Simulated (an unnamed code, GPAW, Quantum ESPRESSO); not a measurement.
# CaPb3S4 (Ca on 25 % of the Pb sites, one arrangement): spectral function in the small cell's zone, part 3 of 8

Wanted: the spectral function A(k,E) of CaPb3S4 (Ca on 25 % of the Pb sites, one arrangement) along the parent's path. Spin–orbit coupling is left out of the bands unless a step names it.

unnamed code, Quantum ESPRESSO 7.5 and GPAW 26.7.0; DFT, PBEsol, plane-wave PAW, default files, scalar-relativistic (the session's first sound run).

So far, gap on the k-mesh (eV): step 3 (unfolding onto the small cell) 0.516.

The structure was built from a prototype and need not be the compound's stable phase.

## Step 4: The same cell in Quantum ESPRESSO

This step: DFT, PBEsol, plane waves, ultrasoft GBRV pseudopotentials, scalar-relativistic (Quantum ESPRESSO 7.5).

The main run's cell is run in Quantum ESPRESSO, with other potentials, to see which digits hang on the program.

File scf.in:

```
&control
  calculation = 'scf'
  prefix = 'pes'
  outdir = './tmp'
  pseudo_dir = './pp'
  tprnfor = .true.
  tstress = .true.
/
&system
  ibrav = 0
  nat = 16
  ntyp = 3
  ecutwfc = 40.0
  ecutrho = 200.0
  occupations = 'smearing'
  nbnd = 97
  smearing = 'fd'
  degauss = 0.00147
/
&electrons
  conv_thr = 9.6e-08
  mixing_beta = 0.5
  electron_maxstep = 120
/
ATOMIC_SPECIES
Pb 207.2000 pb_pbesol_v1.uspp.F.UPF
Ca 40.0780 ca_pbesol_v1.uspp.F.UPF
S 32.0600 s_pbesol_v1.4.uspp.F.UPF
CELL_PARAMETERS angstrom
 0.000000000 -5.870125000 -5.870125000
 5.870125000 5.870125000 0.000000000
 5.870125000 0.000000000 5.870125000
ATOMIC_POSITIONS crystal
Pb 0.500000000 0.000000000 0.000000000
Pb 0.500000000 0.500000000 0.000000000
Pb 0.500000000 -0.000000000 0.500000000
Pb 0.500000000 0.500000000 0.500000000
Pb -0.000000000 -0.000000000 0.000000000
Ca -0.000000000 0.500000000 0.000000000
Ca 0.000000000 0.000000000 0.500000000
Pb 0.000000000 0.500000000 0.500000000
S 0.238966855 0.250000000 0.250000000
S 0.244070801 0.744070802 0.244070801
S 0.244070801 0.244070801 0.744070802
S 0.238966855 0.750000000 0.750000000
S 0.761033145 0.250000000 0.250000000
S 0.755929198 0.755929198 0.255929199
S 0.755929198 0.255929199 0.755929198
S 0.761033145 0.750000000 0.750000000
K_POINTS automatic
4 4 4 0 0 0
```

Run with:

```bash
OMP_NUM_THREADS=1 mpirun -n 4 pw.x -nk 4 -in scf.in > scf.out
```

What it wrote:

```text
Program PWSCF v.7.5 starts

     This program is part of the open-source Quantum ESPRESSO suite
     for quantum simulation of materials; please cite
         "P. Giannozzi et al., J. Phys.:Condens. Matter 21 395502 (2009);
         "P. Giannozzi et al., J. Phys.:Condens. Matter 29 465901 (2017);
         "P. Giannozzi et al., J. Chem. Phys. 152 154105 (2020);
          URL
     in publications or presentations arising from this work. More details at

     Parallel version (MPI & OpenMP), running on       4 processor cores
     Number of MPI processes:                 4
     Threads/MPI process:                     1

     MPI processes distributed on     1 nodes
     231829 MiB available memory on the printing compute node when the environment starts

     Current dimensions of program PWSCF are:
     Max number of different atomic species (ntypx) = 10
     Max number of k-points (npk) =  40000
     Max angular momentum in pseudopotentials (lmaxx) =  4
     Found identity + (  0.0000 -0.5000 -0.5000) symmetry
     This is a supercell, fractional translations are disabled
     Message from routine setup:
     using ibrav=0 with symmetry is DISCOURAGED, use correct ibrav instead

     K-points division:     npool     =       4
     Subspace diagonalization in iterative solution of the eigenvalue problem:
     a serial algorithm will be used

     G-vector sticks info
     --------------------
     sticks:   dense  smooth     PW     G-vecs:    dense   smooth      PW
     Sum        3403    2713    745               130437    93321   13539

     Using Slab Decomposition

     bravais-lattice index     =            0
     lattice parameter (alat)  =      15.6878  a.u.
     unit-cell volume          =    2730.0377 (a.u.)^3
     number of atoms/cell      =           16
     number of atomic types    =            3
     number of electrons       =       152.00
     number of Kohn-Sham states=           97
     kinetic-energy cutoff     =      40.0000  Ry
     charge density cutoff     =     200.0000  Ry
     scf convergence threshold =      9.6E-08
     mixing beta               =       0.5000
     number of iterations used =            8  plain     mixing
     Exchange-correlation= SLA  PW   PSX  PSC
                           (   1   4  10   8   0   0   0)

     celldm(1)=  15.687770  celldm(2)=   0.000000  celldm(3)=   0.000000
     celldm(4)=   0.000000  celldm(5)=   0.000000  celldm(6)=   0.000000

     crystal axes: (cart. coord. in units of alat)
               a(1) = (   0.000000  -0.707107  -0.707107 )
               a(2) = (   0.707107   0.707107   0.000000 )
               a(3) = (   0.707107   0.000000   0.707107 )

     reciprocal axes: (cart. coord. in units 2 pi/alat)
               b(1) = (  0.707107 -0.707107 -0.707107 )
               b(2) = (  0.707107  0.707107 -0.707107 )
               b(3) = (  0.707107 -0.707107  0.707107 )

     PseudoPot. # 1 for Pb read from file:
     ./pp/pb_pbesol_v1.uspp.F.UPF
     Pseudo is Ultrasoft + core correction, Zval = 14.0
     Generated by new atomic code, or converted to UPF format
     Using radial grid of  899 points,  6 beta functions with:
                l(1) =   0
                l(2) =   0
                l(3) =   1
                l(4) =   1
                l(5) =   2
                l(6) =   2
     Q(r) pseudized with  6 coefficients,  rinner =    1.000   1.000   1.000
                                                       1.000   1.000

     PseudoPot. # 2 for Ca read from file:
     ./pp/ca_pbesol_v1.uspp.F.UPF
     Pseudo is Ultrasoft + core correction, Zval = 10.0
     Generated by new atomic code, or converted to UPF format
     Using radial grid of  845 points,  6 beta functions with:
                l(1) =   0
                l(2) =   0
                l(3) =   1
                l(4) =   1
                l(5) =   2
                l(6) =   2
     Q(r) pseudized with  8 coefficients,  rinner =    1.500   1.500   1.500
                                                       1.500   1.500

     PseudoPot. # 3 for S  read from file:
     ./pp/s_pbesol_v1.4.uspp.F.UPF
     Pseudo is Ultrasoft + core correction, Zval =  6.0
     Generated by new atomic code, or converted to UPF format
     Using radial grid of  907 points,  6 beta functions with:
                l(1) =   0
                l(2) =   0
                l(3) =   1
                l(4) =   1
                l(5) =   2
                l(6) =   2
     Q(r) pseudized with  8 coefficients,  rinner =    1.300   1.300   1.300
                                                       1.300   1.300

     atomic species   valence    mass     pseudopotential
     Pb               14.00   207.20000     Pb( 1.00)
     Ca               10.00    40.07800     Ca( 1.00)
     S                 6.00    32.06000     S ( 1.00)

      4 Sym. Ops., with inversion, found

   Cartesian axes

     site n.     atom                  positions (alat units)
         1        Pb     tau(   1) = (   0.0000000  -0.3535534  -0.3535534  )
         2        Pb     tau(   2) = (   0.3535534   0.0000000  -0.3535534  )
         3        Pb     tau(   3) = (   0.3535534  -0.3535534   0.0000000  )
         4        Pb     tau(   4) = (   0.7071068   0.0000000   0.0000000  )
         5        Pb     tau(   5) = (   0.0000000   0.0000000   0.0000000  )
         6        Ca     tau(   6) = (   0.3535534   0.3535534   0.0000000  )
         7        Ca     tau(   7) = (   0.3535534   0.0000000   0.3535534  )
         8        Pb     tau(   8) = (   0.7071068   0.3535534   0.3535534  )
         9        S      tau(   9) = (   0.3535534   0.0078016   0.0078016  )
        10        S      tau(  10) = (   0.6987216   0.3535534  -0.0000000  )
        11        S      tau(  11) = (   0.6987216   0.0000000   0.3535534  )
        12        S      tau(  12) = (   1.0606602   0.3613550   0.3613550  )
        13        S      tau(  13) = (   0.3535534  -0.3613550  -0.3613550  )
        14        S      tau(  14) = (   0.7154919  -0.0000000  -0.3535534  )
        15        S      tau(  15) = (   0.7154919  -0.3535534   0.0000000  )
        16        S      tau(  16) = (   1.0606602  -0.0078016  -0.0078016  )

     number of k points=    24  Fermi-Dirac smearing, width (Ry)=  0.0015
                       cart. coord. in units 2pi/alat
        k(    1) = (   0.0000000   0.0000000   0.0000000), wk =   0.0312500
        k(    2) = (   0.1767767  -0.1767767   0.1767767), wk =   0.1250000
        k(    3) = (  -0.3535534   0.3535534  -0.3535534), wk =   0.0625000
        k(    4) = (   0.3535534   0.0000000   0.0000000), wk =   0.0625000
[...]

     total energy              =   -1326.22193245 Ry
     estimated scf accuracy    <       0.00000739 Ry

     iteration #  8     ecut=    40.00 Ry     beta= 0.50
     Davidson diagonalization with overlap
     ethr =  4.86E-09,  avg # of iterations =  7.1

     negative rho (up, down):  1.008E-01 0.000E+00

     total energy              =   -1326.22193534 Ry
     estimated scf accuracy    <       0.00000159 Ry

     iteration #  9     ecut=    40.00 Ry     beta= 0.50
     Davidson diagonalization with overlap
     ethr =  1.05E-09,  avg # of iterations =  6.5

     negative rho (up, down):  1.008E-01 0.000E+00

     End of self-consistent calculation

          k = 0.0000 0.0000 0.0000 ( 11575 PWs)   bands (ev):

   -32.1226 -32.1201 -13.2683 -13.2552 -13.2431 -13.2383 -13.2382 -13.2031
    -8.7289  -8.7220  -8.6967  -8.6762  -8.6743  -8.6610  -8.6607  -8.6602
    -8.6578  -8.6371  -8.5242  -8.4937  -8.4519  -8.4516  -8.4445  -8.4329
    -8.4328  -8.4295  -8.4144  -8.4137  -8.4059  -8.4052  -8.4011  -8.3953
    -8.3926  -8.3925  -8.3909  -8.3872  -8.3845  -8.3586  -5.1926  -4.0206
    -4.0203  -3.9027  -3.9017  -3.7471  -3.6413  -3.5616  -0.7138  -0.7129
    -0.0413   0.0537   1.0945   1.8155   3.2175   3.2301   3.2676   4.7674
     4.9925   5.0242   5.1063   5.1433   5.3384   5.8441   5.9663   6.0881
     6.1023   6.1113   6.1921   6.2488   6.2779   6.3427   6.4600   6.4689
     6.5182   6.5228   8.2260   8.2846   8.8111   8.8115   9.1026   9.1510
    10.2168  10.2181  10.6828  10.8115  10.8230  10.9043  11.0095  11.1506
    11.2029  11.3800  11.5579  12.3033  12.4365  13.1089  13.2402  13.4148
    13.5587

          k = 0.1768-0.1768 0.1768 ( 11675 PWs)   bands (ev):

   -32.1223 -32.1204 -13.2589 -13.2528 -13.2424 -13.2408 -13.2390 -13.2128
    -8.7176  -8.7124  -8.6936  -8.6724  -8.6698  -8.6693  -8.6593  -8.6593
    -8.6588  -8.6434  -8.5157  -8.4877  -8.4577  -8.4499  -8.4473  -8.4387
    -8.4317  -8.4285  -8.4128  -8.4116  -8.4083  -8.4062  -8.4041  -8.3972
[...]
13.1837

          k =-0.3536 0.3536-0.3536 ( 11660 PWs)   bands (ev):

[...]
12.2853

          k = 0.3536 0.0000 0.0000 ( 11650 PWs)   bands (ev):

[...]
13.2483

          k =-0.1768 0.5303-0.5303 ( 11689 PWs)   bands (ev):

[...]
12.9095

          k = 0.0000 0.3536-0.3536 ( 11674 PWs)   bands (ev):

[...]
12.5321

          k =-0.7071 0.0000 0.0000 ( 11702 PWs)   bands (ev):

[...]
13.2575

          k = 0.0000 0.3536-0.7071 ( 11652 PWs)   bands (ev):

[...]
12.7647

          k = 0.1768-0.1768-0.1768 ( 11675 PWs)   bands (ev):

[...]
13.2005

          k = 0.1768 0.1768 0.1768 ( 11675 PWs)   bands (ev):

[...]
13.2005

          k =-0.3536 0.3536 0.3536 ( 11660 PWs)   bands (ev):

[...]
12.4929

          k =-0.3536-0.3536-0.3536 ( 11660 PWs)   bands (ev):

[...]
12.4991

          k =-0.0000 0.3536 0.0000 ( 11650 PWs)   bands (ev):

[...]
13.1122

          k = 0.5303-0.1768 0.5303 ( 11689 PWs)   bands (ev):

[...]
12.8034

          k =-0.5303 0.1768 0.5303 ( 11689 PWs)   bands (ev):

[...]
12.7795

          k = 0.5303 0.1768-0.5303 ( 11689 PWs)   bands (ev):

[...]
12.8031

          k =-0.5303-0.1768-0.5303 ( 11689 PWs)   bands (ev):

[...]
12.7796

          k = 0.1768-0.5303-0.5303 ( 11689 PWs)   bands (ev):

[...]
12.8918

          k =-0.1768-0.5303-0.5303 ( 11689 PWs)   bands (ev):

[...]
12.8918

          k = 0.3536-0.0000 0.3536 ( 11674 PWs)   bands (ev):

[...]
12.5408

          k =-0.3536 0.0000 0.3536 ( 11674 PWs)   bands (ev):

[...]
12.5408

          k = 0.0000-0.3536-0.3536 ( 11674 PWs)   bands (ev):

[...]
13.2119

          k = 0.0000-0.7071-0.0000 ( 11702 PWs)   bands (ev):

[...]
13.2152

          k = 0.3536-0.0000 0.7071 ( 11652 PWs)   bands (ev):

[...]
-8.4021  -8.4020  -8.3983  -8.3982  -8.3979  -8.3977  -4.4526  -4.4526
    -4.3253  -4.3253  -3.7191  -3.7191  -3.6982  -3.6982  -0.0154  -0.0154
     0.3112   0.3112   0.5055   0.5056   4.1112   4.1112   4.1773   4.1773
     4.3704   4.3704   5.1498   5.1498   5.3024   5.3024   5.3797   5.3797
     5.4940   5.4940   5.9278   5.9278   6.1767   6.1767   7.0056   7.0056
     7.1527   7.1527   7.1599   7.1599  10.1214  10.1215  10.3250  10.3250
    10.8710  10.8710  10.9958  10.9958  11.0930  11.0930  11.7248  11.7249
    11.8010  11.8011  12.0475  12.0475  12.1970  12.1970  12.3005  12.3005
    13.0258

     the Fermi energy is     8.5415 ev

!    total energy              =   -1326.22193606 Ry
     estimated scf accuracy    <       0.00000006 Ry
     smearing contrib. (-TS)   =      -0.00000000 Ry
     internal energy E=F+TS    =   -1326.22193606 Ry

     The total energy is F=E-TS. E is the sum of the following terms:
     one-electron contribution =    -279.51112017 Ry
     hartree contribution      =     228.12166220 Ry
     xc contribution           =    -468.80587239 Ry
     ewald contribution        =    -806.02660570 Ry

     convergence has been achieved in   9 iterations

     negative rho (up, down):  1.008E-01 0.000E+00

     Forces acting on atoms (cartesian axes, Ry/au):

     atom    1 type  1   force =     0.00000000    0.00000000    0.00000000
     atom    2 type  1   force =     0.00000000    0.00000000    0.00000000
     atom    3 type  1   force =     0.00000000    0.00000000    0.00000000
     atom    4 type  1   force =     0.00000000    0.00000000    0.00000000
     atom    5 type  1   force =     0.00000000    0.00000000    0.00000000
     atom    6 type  2   force =     0.00000000    0.00000000    0.00000000
     atom    7 type  2   force =     0.00000000    0.00000000    0.00000000
     atom    8 type  1   force =     0.00000000    0.00000000    0.00000000
     atom    9 type  3   force =     0.00000336   -0.00071493   -0.00071493
     atom   10 type  3   force =     0.00066778   -0.00000324    0.00000014
     atom   11 type  3   force =     0.00066778    0.00000014   -0.00000324
     atom   12 type  3   force =    -0.00000019   -0.00071577   -0.00071577
     atom   13 type  3   force =     0.00000019    0.00071577    0.00071577
     atom   14 type  3   force =    -0.00066778   -0.00000014    0.00000324
     atom   15 type  3   force =    -0.00066778    0.00000324   -0.00000014
     atom   16 type  3   force =    -0.00000336    0.00071493    0.00071493

     Total force =     0.002424     Total SCF correction =     0.000562
     SCF correction compared to forces is large: reduce conv_thr to get better values

     Computing stress (Cartesian axis) and pressure

     negative rho (up, down):  1.008E-01 0.000E+00
          total   stress  (Ry/bohr**3)                   (kbar)     P=       -7.82
  -0.00005424  -0.00000000  -0.00000000           -7.98       -0.00       -0.00
  -0.00000000  -0.00005264   0.00000620           -0.00       -7.74        0.91
  -0.00000000   0.00000620  -0.00005264           -0.00        0.91       -7.74

     XML data file, charge density, pseudopotentials, collected wavefunctions

     Called by init_run:

     Called by electrons:

     Called by c_bands:

     Called by *egterg:

     Called by h_psi:

     General routines

     Parallel routines

=------------------------------------------------------------------------------=
   JOB DONE.
=------------------------------------------------------------------------------=
```

Numbers from this step:

| Property | Result |
| --- | --- |
| free energy | -18044.1687 eV |
| Fermi energy | 8.542 eV |
| pressure | -0.782 GPa |
| gap on the k-mesh | 0.5265 eV |

At this level the gap is 0.53 eV on the k-mesh of the self-consistent run, which can miss the band edges.

[end of part 3 of 8]

[Logs are printed without paths, hosts, clocks, repeated set-up lines and the standing remarks that a program may print on its own settings, such as how far it seeks lower states.]

[Hosts, paths, dates, database ids (printed as entryN), source tags and the programs' standing remarks are cut or masked in the printed files.]

[Maps of the electrostatic potential energy from the unnamed code leave out the sawtooth potential of an applied field or a dipole correction, so their vacuum need not be flat; work functions include it.]
